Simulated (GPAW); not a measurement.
Computed results, one entry a study.

### N/Mo(100): simulated STM images

The cell holds 6 atoms: 5 Mo and 1 N. Cell: a = 3.150 Å, b = 3.150 Å, c = 20.800 Å, α = 90.0°, β = 90.0°, γ = 90.0°. Vacuum lies along c.

```xyz
6
Lattice="3.1500 0.0000 0.0000 0.0000 3.1500 0.0000 0.0000 0.0000 20.8000" Properties=species:S:1:pos:R:3
Mo    0.0000    0.0000    7.0000
Mo    1.5750    1.5750    8.5750
Mo    0.0000    0.0000   10.1517
Mo    1.5750    1.5750   11.6919
Mo    0.0000    0.0000   13.4887
N     1.5750    1.5750   13.7216
```

- method: GPAW, PAW setups; slab in vacuum (and 1 further level or step)
- program: GPAW 26.7.0
- settings of one run: mode pw, cutoff 500 eV, PBE, k mesh (10, 10), fermi-dirac smearing, smearing width 0.1 eV, nbands 160, dipole on, probe 4.8 Å, height 4 Å, STM (-1, 1) V
- cost: 2 runs, 56 min in all on 1 thread of Arm Neoverse V1, shared host (the runs of this entry)
- notes: The images are of Tersoff-Hamann type: an s-wave tip, no tip-sample forces, heights closer than in a microscope. The in-plane lattice was kept as typed, which isn’t the functional’s own and leaves some strain; spin-orbit coupling and temperature are left out.
- work function, upper and lower face: 3.637 and 3.891 eV
- dipole along the normal: 0.0137 e Å
- corrugation at -1 V: 0.0932 Å
- corrugation at 1 V: 0.323 Å

The corrugation at constant current is largest at 1 V, where the tip height varies by 0.32 Å over the cell. Negative sample bias images filled states, positive bias empty ones. The two faces differ by 0.25 eV, the step that the slab's dipole makes (e p/(ε0 A) gives 0.25 eV), so the dipole layer is needed.

[Logs are printed without paths, hosts, clocks, repeated set-up lines and the standing remarks that a program may print on its own settings, such as how far it seeks lower states.]

[Hosts, paths, dates, database ids (printed as entryN), source tags and the programs' standing remarks are cut or masked in the printed files.]
